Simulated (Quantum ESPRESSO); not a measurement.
# Energy and gap at +3 % biaxial strain: 1T-PbClBr, 1 layer

Method. Quantum ESPRESSO 7.5 driven by ASE, PBE, GBRV ultrasoft, ESM (bc1); atomic heights clamped; cell area 17.090 Å² at zero strain.

| strain (%) | energy (meV a cell) | gap on the mesh (eV) |
| --- | --- | --- |
| −3 | 44.13 | 2.924 |
| −1.5 | 9.82 | 2.924 |
| 0 | 0.00 | 2.920 |
| +1.5 | 12.03 | 2.913 |

To predict: What are energy and gap at +3 %, and how stiff is the sheet?

By hand: About zero, E'' = (9.82 + 12.03 − 2 × 0.00)/1.5² = 9.71 meV per %² and E' = (12.03 − 9.82)/3 = 0.74 meV per %. With E = A K ε², where K = (C11 + C22)/2 + C12 (C11 + C12 for a hexagonal sheet), K = 9.71 × 10/(2 × 17.090) × 16.02 = 46 N/m. The parabola gives E(+3 %) = 0.00 + 3 × (0.74) + 4.5 × 9.71 = 45.9 meV. Continuing the last slope, the gap is 2 × 2.913 − 2.920 = 2.906 eV.

What the calculation gave: E = 43.6 meV and the gap 2.903 eV. The parabola misses by +2.4 meV, too high, since bonds soften under tension. The gap's line misses by +0.003 eV.

**Limits.** Clamped heights stiffen sheets with several planes. Semilocal gap, no spin-orbit coupling.

Cost of the run (Quantum ESPRESSO, whole script of 5 runs, PBE, PbBrCl, k-mesh 12×12×1, cutoff 40 Ry): 8.5 min of wall time on 2 MPI ranks of Arm Neoverse V2, shared host.
